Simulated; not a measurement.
## Stretching the Au chain started as a zigzag

Aim: how do moment and conductance of the Au chain started as a zigzag follow its length?

Calculated with an electronic-structure code; DFT PBE, plane waves, PAW; relaxation of a chain's period, in the first sound run; inputs show where later runs differ.

## Step 1: Starting point

The cell holds 2 atoms: 2 Au. Cell: a = 9.000 Å, b = 7.500 Å, c = 4.563 Å, α = 90.0°, β = 90.0°, γ = 90.0°. Vacuum lies along a and b. The structure's axis is c.

## Step 2: Relaxing the period

Band widths follow the bond lengths, so the chain is relaxed first. The atoms and the third cell vector are free; the box across stays fixed as vacuum. Moments are seeded so that a magnetic state can form if it lies lower. A Fermi-Dirac smearing is set since the result may be a metal. The pressure printed is a third of the stress's trace over the whole box, vacuum included; only the stress along the axis is relaxed.

input.yaml

```yaml
crystal:
  lattice:
    - [9.0, 0.0, 0.0]
    - [0.0, 7.5, 0.0]
    - [0.0, 0.0, 4.5630731599]
  atoms:
    - { symbol: Au, position: [0.432604749, 0.5, 0.0], spin: 0.5 }
    - { symbol: Au, position: [0.567395251, 0.5, 0.5], spin: 0.5 }
magnetization:
  spin_polarized: true
kpoints:
  mp_grid: { grid: [1, 1, 18] }
scf:
  occupations: { method: fermi_dirac, width: 0.05 }
hamiltonian:
  xc: pbe
relax:
  cell: { fix: [a, b, alpha, beta, gamma] }
  max_steps: 60
```

Started as:

```
> dft run input.yaml --threads 4 --pin off --max-ram 8192MiB --backend cpu --events-out ev --progress --plain --runs-dir out
```

Numbers of over 12 decimals in the logs are rounded to 6 here.

Output:

```text
Engine: dft, aarch64-unknown-linux-gnu
Pseudopotentials: kind: paw
Pseudopotential: Au, paw, valence charge 19, recommended cutoff 420 eV (normal), Au.paw
Functional definition: PBE
  parameter kappa = 0.804
  parameter beta = 0.066725
  exchange = pbe_x(kappa = kappa, mu = beta*pi^2/3)
  correlation = pbe_c(beta = beta)
Crystal: 2 atoms, lattice volume = 308.007 Å³
Basis set: ecut = 420 eV, 5997 PW (Γ), exchange–correlation on 128×108×64 points (8 copies of the dense FFT grid, shifted against one another)
Bands: 24, of which v1, the nominal top of the filled ones, is band 19 counted from 1 (18 counted from 0)
Symmetry: 8 space group operations
Space group: Pmma (ITA 51), of the structure as read, at distance tolerance 6.8e-5 Å
Magnetic group: BNS 51.289 (UNI 387), of the structure as read, at distance tolerance 6.8e-5 Å
k-points: 10 of 18
Non-local potential: Au, projectors of the file, l = 0: 3, l = 1: 2, l = 2: 2, l = 3: 1
PAW form: soft (Blöchl's): semilocal exchange-correlation on the pseudo side does not see the compensation charge
PAW one-centre angular grid: Au, 590 points (default); XC on 64 Gauss nodes
Initial density: superposition of atomic densities (neutral atoms: chi_scale 0, normalization atom)
Starting moments: Σ|m| = 1 μB on 2 of 2 sites
Initial wavefunctions: pseudopotential atomic-orbital guess
Functional: x = pbe(κ = 0.804, μ = 0.219515), c = pbe(β = 0.066725)
iter 1 solved again at ethr=2.67e-3 eV; its pass at ethr=3.10e-3 eV (dr2=1.01e0 eV) is discarded
SCF iter   1: F=—  HF=-26296.318794 eV  |F-HF|=—  |Δ(HF+E_count)|=         —  Δρ=1.60e-2 (↑1.60e-2 ↓8.20e-3)  dr2=1.05e0  dr2_m=2.32e-1  M=0.095 μB ∫|m|=0.144 μB  β_m=0.30  ethr=2.67e-3  ⟨swp⟩=1.0  Hψ=2972  notcnv=0
preconditioner: auto → Resta (q_TF=auto, 1.925 Å⁻¹)  ε∞=3.6  [insulator: Δε(μ)=0.227 eV  Ē_g=6.175 eV  σ=0.050 eV  W_gap=0.81  n_scr=38 (ndim 8)  ℏωp=9.9 eV  f_vac=0.733  D(μ)=0.49/eV (n_scr^D=0)  ε∞_Penn≈3.6  vacuum switching on, ρ_ref=2.8e-3 e/Å³]
spin=Collinear: Resta preconditioning applied to the charge; magnetization (m = ρ↑ − ρ↓) channel mixes plain (no charge-response kernel on spin).
SCF iter   2: F=—  HF=-26296.125265 eV  |F-HF|=—  |Δ(HF+E_count)|=   1.94e-1  Δρ=9.31e-3 (↑9.31e-3 ↓6.60e-3)  dr2=2.45e-1  dr2_m=1.26e-1  M=0.076 μB ∫|m|=0.106 μB  β_m=0.30  ethr=2.67e-3  ⟨swp⟩=2.9  Hψ=760  notcnv=0
SCF iter   3: F=—  HF=-26296.079187 eV  |F-HF|=—  |Δ(HF+E_count)|=   4.61e-2  Δρ=5.64e-3 (↑4.67e-3 ↓5.64e-3)  dr2=2.48e-2  dr2_m=6.74e-2  M=0.060 μB ∫|m|=0.080 μB  β_m=0.30  ethr=6.44e-4  ⟨swp⟩=2.0  Hψ=842  notcnv=0  defer=4
SCF iter   4: F=—  HF=-26296.084862 eV  |F-HF|=—  |Δ(HF+E_count)|=   5.68e-3  Δρ=3.61e-3 (↑3.57e-3 ↓3.61e-3)  dr2=1.46e-3  dr2_m=3.59e-2  M=0.048 μB ∫|m|=0.063 μB  β_m=0.30  ethr=6.52e-5  ⟨swp⟩=2.4  Hψ=933  notcnv=0  defer=13
SCF iter   5: F=—  HF=-26296.090320 eV  |F-HF|=—  |Δ(HF+E_count)|=   5.46e-3  Δρ=2.64e-3 (↑2.64e-3 ↓2.61e-3)  dr2=4.02e-4  dr2_m=1.93e-2  M=0.038 μB ∫|m|=0.050 μB  β_m=0.30  ethr=3.85e-6  ⟨swp⟩=2.2  Hψ=687  notcnv=0  defer=13
SCF iter   6: F=—  HF=-26296.092909 eV  |F-HF|=—  |Δ(HF+E_count)|=   2.59e-3  Δρ=1.94e-3 (↑1.94e-3 ↓1.91e-3)  dr2=5.94e-5  dr2_m=1.04e-2  M=0.030 μB ∫|m|=0.040 μB  β_m=0.30  ethr=1.06e-6  ⟨swp⟩=2.0  Hψ=750  notcnv=0  defer=13
SCF iter   7: F=—  HF=-26296.094256 eV  |F-HF|=—  |Δ(HF+E_count)|=   1.35e-3  Δρ=1.44e-3 (↑1.40e-3 ↓1.44e-3)  dr2=7.98e-6  dr2_m=5.69e-3  M=0.023 μB ∫|m|=0.031 μB  β_m=0.30  ethr=1.56e-7  ⟨swp⟩=2.5  Hψ=913  notcnv=0  defer=13
Mixer restart at iter 7: flushing history
spin-set hold released at iteration 7 (site moments contracting): the magnetisation degrees of freedom join the quasi-Newton model from the next iteration; the mixer history was flushed
SCF iter   8: F=—  HF=-26296.094976 eV  |F-HF|=—  |Δ(HF+E_count)|=   7.19e-4  Δρ=1.06e-3 (↑1.04e-3 ↓1.06e-3)  dr2=1.80e-6  dr2_m=3.12e-3  M=0.018 μB ∫|m|=0.025 μB  β_m=0.65  ethr=2.10e-8  ⟨swp⟩=2.8  Hψ=878  notcnv=0  defer=13
SCF iter   9: F=—  HF=-26296.095905 eV  |F-HF|=—  |Δ(HF+E_count)|=   9.29e-4  Δρ=6.36e-5 (↑5.12e-5 ↓6.36e-5)  dr2=2.53e-6  dr2_m=8.86e-6  M=0.002 μB ∫|m|=0.004 μB  β_m=0.77  ethr=4.75e-9  ⟨swp⟩=3.2  Hψ=1083  notcnv=0  defer=13
SCF iter  10: F=—  HF=-26296.095915 eV  |F-HF|=—  |Δ(HF+E_count)|=   9.81e-6  Δρ=2.89e-5 (↑2.89e-5 ↓2.19e-5)  dr2=1.29e-6  dr2_m=1.57e-6  M=0.001 μB ∫|m|=0.002 μB  β_m=0.85  ethr=4.75e-9  ⟨swp⟩=2.3  Hψ=877  notcnv=0  defer=13
SCF iter  11: F=—  HF=-26296.095917 eV  |F-HF|=—  |Δ(HF+E_count)|=   2.01e-6  Δρ=1.27e-5 (↑8.19e-6 ↓1.27e-5)  dr2=7.10e-7  dr2_m=1.68e-7  M=0.000 μB ∫|m|=0.001 μB  β_m=0.78  ethr=3.40e-9  ⟨swp⟩=2.0  Hψ=829  notcnv=0  defer=13
SCF iter  12: F=—  HF=-26296.095917 eV  |F-HF|=—  |Δ(HF+E_count)|=   9.00e-8  Δρ=9.27e-7 (↑9.27e-7 ↓8.99e-7)  dr2=1.18e-10  dr2_m=2.33e-9  M=0.000 μB ∫|m|=0.000 μB  β_m=0.89  ethr=2.63e-10  ⟨swp⟩=3.0  Hψ=1878  notcnv=0
SCF iter  13: F=-26296.095917 eV  HF=-26296.095917 eV  |F-HF|=3.64e-12  |Δ(HF+E_count)|=   6.30e-9  Δρ=8.79e-8 (↑8.24e-8 ↓8.79e-8)  dr2=3.22e-11  dr2_m=1.57e-11  M=0.000 μB ∫|m|=0.000 μB  ethr=1.00e-12  ⟨swp⟩=3.0  Hψ=1165  notcnv=0
WARN: the starting moments were not kept: the SCF closed with an absolute magnetisation of 4.6e-6 μB, where they sum to 1 μB in size (2 sites). That is at most 0.1 of that sum. Measured as dr2_m measures the in/out step, that magnetisation stands 1.6e-12 eV from none, at or under the dr2_threshold of 1.0e-7 eV: it is no larger than a step whose dr2_m would equal this threshold. The system may hold no moment; this SCF [...]
SCF 1 converged in 13 iterations: F = -26296.095917 eV  dr2 = 3.22e-11
  greatest PAW one-centre occupation: 1.000 electrons in one spin orbital (limit 2), on the Au atom at site 1 (counted from 0), in its partial waves of l = 0
relax step   1: F+E_penalty+E_count = -26296.09591687 eV  Δ(F+E_penalty+E_count) = +0.000e0 eV  max|allowed force component| = 4.655e-1 eV/Å  Δτ_max = 0.0000 Å  P = -0.230 GPa  Ω = 308.007 Å³  fix = [a, b, alpha, beta, gamma]  reactions: a -0.314, b -0.083 GPa  (13 SCF iters, dr2 threshold 1.00e-7 eV, accepted)
Crystal: 2 atoms, lattice volume = 311.881 Å³
Basis set: ecut = 420 eV, 6085 PW (Γ), exchange–correlation on 128×108×64 points (8 copies of the dense FFT grid, shifted against one another)
Initial density: handed on by an earlier stage of this run
Starting moments: Σ|m| = 1 μB on 2 of 2 sites; this step starts from the density that it was given
Initial wavefunctions: those handed on with the density
iter 1 solved again at ethr=1.93e-4 eV; its pass at ethr=3.10e-3 eV (dr2=7.35e-2 eV) is discarded
[...]
iter 7 did not close the SCF: its close was put off for a magnetic moment that had not settled (scf_convergence_deferred on its scf_iter line)
SCF iter   7: F=-26296.140368 eV  HF=-26296.140368 eV  |F-HF|=8.73e-11  |Δ(HF+E_count)|=   2.88e-8  Δρ=3.36e-7 (↑3.05e-7 ↓3.36e-7)  dr2=4.34e-10  dr2_m=2.10e-10  M=0.000 μB ∫|m|=0.000 μB  β_m=0.89  ethr=1.41e-11  ⟨swp⟩=1.2  Hψ=1498  notcnv=0
SCF iter   8: F=-26296.140368 eV  HF=-26296.140368 eV  |F-HF|=3.64e-12  |Δ(HF+E_count)|=  4.51e-10  Δρ=5.77e-8 (↑5.77e-8 ↓5.00e-8)  dr2=4.89e-12  dr2_m=7.25e-12  M=0.000 μB ∫|m|=0.000 μB  ethr=1.14e-12  ⟨swp⟩=1.0  Hψ=1263  notcnv=0
the starting moments were not kept: the SCF closed with an absolute magnetisation of 4.4e-6 μB, where they sum to 1 μB in size (2 sites). That is at most 0.1 of that sum. Measured as dr2_m measures the in/out step, that magnetisation stands 1.9e-12 eV from none, at or under the dr2_threshold of 2.0e-7 eV: it is no larger than a step whose dr2_m would equal this threshold.
SCF 3 converged in 8 iterations: F = -26296.140368 eV  dr2 = 4.89e-12
relax step   3: F+E_penalty+E_count = -26296.14036815 eV  Δ(F+E_penalty+E_count) = -1.019e-2 eV  max|allowed force component| = 4.885e-3 eV/Å  Δτ_max = 0.0191 Å  P = +0.031 GPa  Ω = 313.737 Å³  energy of the carried Pulay correction = -2.421e-4 eV  fix = [a, b, alpha, beta, gamma]  reactions: a -0.013, b -0.080 GPa  (8 SCF iters, dr2 threshold 2.00e-7 eV, accepted)
[...]
relax step   4: F+E_penalty+E_count = -26296.14138899 eV  Δ(F+E_penalty+E_count) = -1.021e-3 eV  max|allowed force component| = 9.693e-3 eV/Å  Δτ_max = 0.0134 Å  P = -0.037 GPa  Ω = 316.313 Å³  energy of the carried Pulay correction = -3.495e-4 eV  fix = [a, b, alpha, beta, gamma]  reactions: a -0.010, b -0.079 GPa  (8 SCF iters, dr2 threshold 8.61e-8 eV, accepted)
Initial wavefunctions: pseudopotential atomic-orbital guess (no wavefunctions were taken with the density)
iter 1 solved again at ethr=8.91e-7 eV; its pass at ethr=3.10e-3 eV (dr2=3.39e-4 eV) is discarded
SCF iter   1: F=—  HF=-26296.138413 eV  |F-HF|=—  |Δ(HF+E_count)|=         —  Δρ=5.63e-5 (↑5.63e-5 ↓5.63e-5)  dr2=1.66e-6  dr2_m=7.12e-12  M=-0.000 μB ∫|m|=0.000 μB  β_m=0.30  ethr=8.91e-7  ⟨swp⟩=3.1  Hψ=3632  notcnv=0
preconditioner: auto → Resta (q_TF=auto, 1.916 Å⁻¹)  ε∞=3.2  [insulator: Δε(μ)=0.442 eV  Ē_g=6.676 eV  σ=0.050 eV  W_gap=0.50  n_scr=38 (ndim 8)  ℏωp=9.8 eV  f_vac=0.747  D(μ)=1.11/eV (n_scr^D=2)  ε∞_Penn≈3.2  vacuum switching on, ρ_ref=3.2e-3 e/Å³]
spin=Collinear: Resta preconditioning applied to the charge; magnetization (m = ρ↑ − ρ↓) channel mixes plain (no charge-response kernel on spin).
SCF iter   2: F=—  HF=-26296.139868 eV  |F-HF|=—  |Δ(HF+E_count)|=   1.45e-3  Δρ=3.94e-5 (↑3.94e-5 ↓3.94e-5)  dr2=7.39e-7  dr2_m=4.59e-12  M=-0.000 μB ∫|m|=0.000 μB  β_m=0.59  ethr=4.37e-9  ⟨swp⟩=2.3  Hψ=772  notcnv=0
SCF iter   3: F=—  HF=-26296.141685 eV  |F-HF|=—  |Δ(HF+E_count)|=   1.82e-3  Δρ=3.91e-6 (↑3.91e-6 ↓3.91e-6)  dr2=8.90e-8  dr2_m=5.47e-13  M=-0.000 μB ∫|m|=0.000 μB  β_m=0.66  ethr=1.94e-9  ⟨swp⟩=3.5  Hψ=1022  notcnv=0
SCF iter   4: F=—  HF=-26296.141722 eV  |F-HF|=—  |Δ(HF+E_count)|=   3.67e-5  Δρ=1.97e-6 (↑1.97e-6 ↓1.97e-6)  dr2=2.51e-8  dr2_m=2.29e-13  M=-0.000 μB ∫|m|=0.000 μB  β_m=0.83  ethr=2.34e-10  ⟨swp⟩=3.0  Hψ=782  notcnv=0
SCF iter   5: F=—  HF=-26296.141741 eV  |F-HF|=—  |Δ(HF+E_count)|=   1.91e-5  Δρ=2.17e-7 (↑2.17e-7 ↓2.17e-7)  dr2=5.57e-10  dr2_m=2.52e-14  M=-0.000 μB ∫|m|=0.000 μB  β_m=0.85  ethr=6.61e-11  ⟨swp⟩=3.0  Hψ=864  notcnv=0
SCF iter   6: F=—  HF=-26296.141825 eV  |F-HF|=—  |Δ(HF+E_count)|=   8.37e-5  Δρ=2.24e-7 (↑2.24e-7 ↓2.24e-7)  dr2=1.21e-9  dr2_m=3.54e-15  M=-0.000 μB ∫|m|=0.000 μB  β_m=0.85  ethr=1.46e-12  ⟨swp⟩=4.3  Hψ=1224  notcnv=0
SCF iter   7: F=—  HF=-26296.141825 eV  |F-HF|=—  |Δ(HF+E_count)|=  5.13e-10  Δρ=9.46e-8 (↑9.46e-8 ↓9.46e-8)  dr2=1.50e-10  dr2_m=2.00e-15  M=-0.000 μB ∫|m|=0.000 μB  β_m=0.92  ethr=1.46e-12  ⟨swp⟩=2.0  Hψ=682  notcnv=0
SCF iter   8: F=—  HF=-26296.141825 eV  |F-HF|=—  |Δ(HF+E_count)|=   6.88e-9  Δρ=4.52e-8 (↑4.49e-8 ↓4.52e-8)  dr2=5.59e-11  dr2_m=3.07e-16  M=-0.000 μB ∫|m|=0.000 μB  β_m=0.90  ethr=1.00e-12  ⟨swp⟩=2.0  Hψ=620  notcnv=0
SCF iter   9: F=-26296.141825 eV  HF=-26296.141825 eV  |F-HF|=2.91e-11  |Δ(HF+E_count)|=  1.56e-10  Δρ=7.25e-9 (↑7.25e-9 ↓7.23e-9)  dr2=1.02e-12  dr2_m=5.69e-17  M=-0.000 μB ∫|m|=0.000 μB  ethr=1.00e-12  ⟨swp⟩=4.8  Hψ=2054  notcnv=0
the starting moments were not kept: the SCF closed with an absolute magnetisation of 8.2e-9 μB, where they sum to 1 μB in size (2 sites). That is at most 0.1 of that sum. Measured as dr2_m measures the in/out step, that magnetisation stands 1.3e-17 eV from none, at or under the dr2_threshold of 2.0e-11 eV: it is no larger than a step whose dr2_m would equal this threshold.
SCF 5 converged in 9 iterations: F = -26296.141825 eV  dr2 = 1.02e-12
relax step   5: F+E_penalty+E_count = -26296.14182469 eV  Δ(F+E_penalty+E_count) = -4.357e-4 eV  max|allowed force component| = 9.474e-3 eV/Å  Δτ_max = 0.0000 Å  P = -0.038 GPa  Ω = 316.313 Å³  fix = [a, b, alpha, beta, gamma]  reactions: a -0.011, b -0.081 GPa  stress off target by 2.23e-2 GPa on what of the cell is left free  SCF on the basis re-selected at this cell (its energy is not comparable with the rows above)  (9 SCF iters)
basis re-selected at this cell: Δ(F+E_penalty+E_count) = -4.357e-4 eV, ΔP = -0.001 GPa vs the last step (what re-selecting the basis moved, of the pressure what is left beyond the Pulay correction that the steps carried, after the strain that the cell walked since its last selection, with what the two solves' SCF thresholds leave and, on support functions, any second-order correction that the steps lacked; it is no m [...]
SCF converged after 9 iterations
Magnetization: -0.0000 μB (19.0000 up, 19.0000 down)
Absolute magnetization: 0.0000 μB (∫|ρ↑−ρ↓|, with the PAW one-centre terms)
Spin contamination: 0.0000 ħ² per cell (⟨S²⟩ above its minimum at these occupations)
Per-site moments (μB) at R_I (Å): [(-2.317608507184961e-9, 1.050008), (-2.3176085467831353e-9, 1.050008)]
Free energy (F): -26296.141825 eV
Harris-Foulkes:  -26296.141825 eV  (|F-HF|=2.91e-11)
Internal energy: -26296.134042 eV  (E = F + TS)
E sigma→0 (E₀):  -26296.137934 eV
Entropy (-TS):   -0.007782 eV (-3.891 meV/atom)
Fermi energy:    -3.065437 eV
--- Per-component energies (eV) ---
  E_band       = -1236.810656
  E_kinetic    = 1211.066949
  E_local      = -12155.607153  (includes V_loc(G=0)·N_el)
  E_nonlocal   = 149.309506
  E_hartree    = 5415.463712
  E_xc         = -452.592258
  E_vxc        = -545.196520  (∫ρ·V_xc dr)
  E_paw        = -19415.369906  (= ΣΔE_a)
  E_vpaw       = -727.313808  (= ΣTr[D̂ρ^β])
  E_aug_tail   = 0.002886  (compensation charges beyond the density's cutoff)
  E_ewald      = -1048.407778
  E_smearing   = -0.007782  (= −TS)
  E_closure    = -0.000000  (closes the sum)
  Σ components = -26296.141825   (vs F -26296.141825, Δ=0.00e0)
--- Forces (eV/Å), atoms counted from 1 ---
  atom   1  Au    -0.00947441     0.00000000     0.00000000
  atom   2  Au     0.00947441     0.00000000     0.00000000
  max |Σ_I F_I| component: 0.00e0 eV/Å
--- Stress (GPa, compression-positive) ---
       -0.010792       0.000000       0.000000
        0.000000      -0.081254       0.000000
        0.000000       0.000000      -0.022299
  P = ⅓ Tr σ = -0.0381 GPa (-0.381 kbar)
--- Relaxed structure (4 steps of the walk, 4 accepted, 1 SCFs on fresh bases) ---
  F+E_penalty+E_count = -26296.14182469 eV   max|allowed force component| = 9.474e-3 eV/Å   (the final SCF, on the basis selected at the relaxed cell)
  cell:  # Å, volume = 316.3130 Å³
    - [9.0, 0.0, 0.0]
    - [0.0, 7.5, 0.0]
    - [0.0, 0.0, 4.686118]
  atoms:
    - { symbol: Au, position: [0.444736, 0.5, 0.0] }
    - { symbol: Au, position: [0.555264, 0.5, 0.500000] }
```

Wall time 12 s (4 threads of Arm Neoverse V2, shared host); peak memory 0.59 GiB.

Step by step:

```csv
step,energy less that of the first step (eV),largest force component (eV/Å),pressure (GPa),volume (Å³)
1,0.0000,0.4655,-0.23,308.01
2,-0.0343,0.2531,0.27,311.88
3,-0.0445,0.0049,0.03,313.74
4,-0.0455,0.0097,-0.04,316.31
5*,-0.0459,0.0095,-0.04,316.31
```

Relaxation steps marked * repeat the geometry before them on a plane-wave basis chosen anew for their cell, so energy and pressure can jump there.

The run keeps the 8 symmetry operations that it works with, so distortions that break them were not tested.

```csv
cell as run,before,after,change
c (Å),4.563,4.686,+2.7 %
```

The atoms that moved most (Å, along periodic axes as changes of fractional coordinates times the final cell, across vacuum about the mean position):

```csv
atom,dx,dy,dz,length
Au1,0.109,0.000,0.000,0.109
Au2,-0.109,0.000,0.000,0.109
```

The relaxed structure:

```
Au
1.0
     9.00000    0.00000    0.00000
     0.00000    7.50000    0.00000
     0.00000    0.00000    4.68612
Au
2
Direct
  0.44474 0.50000 0.00000
  0.55526 0.50000 0.50000
```

Numbers from this step:

```
energy at zero smearing    : -26296.1379 eV
cell length along the wire : 4.686 Å
```

The cell's length comes to 4.686 Å with no moment.

(Continued in part 2 of 4.)

[Logs are printed without paths, hosts, clocks, repeated set-up lines and the standing remarks that a program may print on its own settings, such as how far it seeks lower states.]

[Hosts, paths, dates, database ids (printed as entryN), source tags and the programs' standing remarks are cut or masked in the printed files.]
